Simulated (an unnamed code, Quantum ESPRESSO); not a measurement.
## LaSc: vibrational entropy S against temperature, fitted and tested on a withheld row

The structure was built from a prototype and need not be the compound's stable phase.

System: LaSc, 1 La and 1 Sc in the cell, space group Pm-3m. Cell as run: a = 3.952, b = 3.952, c = 3.952 Å, angles 90.0, 90.0, 90.0°, 2 atoms.

Method: DFT PBE, scalar-relativistic, plane waves, SG15 norm-conserving pseudopotentials (Quantum ESPRESSO 7.5). Settings shared by all rows: cutoff 60 Ry, 8×8×8 k-mesh, Marzari-Vanderbilt occupations, smearing width 0.02 Ry, 2×2×2 q-mesh, acoustic sum rule “simple”, DOS mesh 11×11×11. These are harmonic frequencies at zero temperature: anharmonic shifts and linewidths and thermal expansion are left out. Spin-orbit coupling is left out, which can matter for the heavy elements here. The q mesh stands for a supercell only 7.9 Å across, so branches between the solved wavevectors are rough.

Harmonic thermodynamic functions per atom, summed over the density of states scaled to three modes an atom; melting is ignored.

Results; the value marked ? is withheld:

| temperature (K) | vibrational entropy S (J/mol-atom/K) |
| --- | --- |
| 0 | 0.00 |
| 50 | 9.67 |
| 100 | 21.50 |
| 200 | 36.94 |
| 300 | 46.68 |
| 400 | 53.72 |
| 500 | ? |
| 600 | 63.74 |
| 700 | 67.56 |
| 800 | 70.88 |
| 900 | 73.81 |
| 1000 | 76.43 |

Choose a law, fit it, and give the withheld vibrational entropy S (temperature = 500 K).

**Law.** At high temperature the harmonic entropy is S = 3R [ln(T/θ₀) + 1] + b/T², with kθ₀ the geometric mean of ħω, so S − 3R ln T is a straight line in 1/T² (3R = 24.943 J/(mol K), T in K). Only rows from 300 K up are used. In symbols, S − 3R ln T = c0 + c1 (10⁴/T²), with vibrational entropy S in J/mol-atom/K.

**Fit.** Least squares on 7 rows: the means are 0.0371096 for 10⁴/T² and -95.7973 for S − 3R ln T; the sums about the means are Sxx = 0.00829651 and Sxy = 0.0230305. So c1 = Sxy/Sxx = 2.7759 and c0 = -95.7973 − c1 × 0.0371096 = -95.9003.

| temperature (K) | 10⁴/T² | S − 3R ln T | computed | fit | computed − fit |
| --- | --- | --- | --- | --- | --- |
| 300 | 0.11111 | -95.5917 | 46.68 | 46.680 | 0.000 |
| 400 | 0.0625 | -95.7275 | 53.72 | 53.721 | -0.001 |
| 600 | 0.027778 | -95.8212 | 63.74 | 63.738 | 0.002 |
| 700 | 0.020408 | -95.8462 | 67.56 | 67.563 | -0.003 |
| 800 | 0.015625 | -95.8569 | 70.88 | 70.880 | 0.000 |
| 900 | 0.012346 | -95.8649 | 73.81 | 73.809 | 0.001 |
| 1000 | 0.01 | -95.8729 | 76.43 | 76.430 | 0.000 |

The intercept is 3R (1 − ln θ₀), so θ₀ = exp(1 − c0/3R) = 127 K, or 88.3 cm⁻¹.

**Prediction.** At temperature = 500 K, 10⁴/T² = 0.04, the fit gives S − 3R ln T = -95.7893, so the law predicts 59.224 J/mol-atom/K. The computed value is 59.22 J/mol-atom/K, within one unit of its last digit of the prediction. The row lies between fitted rows, so this is an interpolation.

Wall times in the study that this comes from, which may hold more runs than are used here (PBE, LaSc, 2 atoms, k-mesh 8×8×8, cutoff 60 Ry), on shared hosts:

| program | run | q-mesh | hardware | wall time |
| --- | --- | --- | --- | --- |
| Quantum ESPRESSO's pw.x | SCF | – | 4 MPI ranks of Arm Neoverse V2 | 19 s |
| Quantum ESPRESSO's ph.x | phonons by linear response | 2×2×2 | 4 MPI ranks of Arm Neoverse V2 | 14 min |
| Quantum ESPRESSO's matdyn.x | phonon density of states | 2×2×2 | 1 thread of Arm Neoverse V2 | 2 s |

Each time is that of one step. Some steps read the files of earlier runs, which need not all be listed here.

[Hosts, paths, dates, database ids (printed as entryN), source tags and the programs' standing remarks are cut or masked in the printed files.]
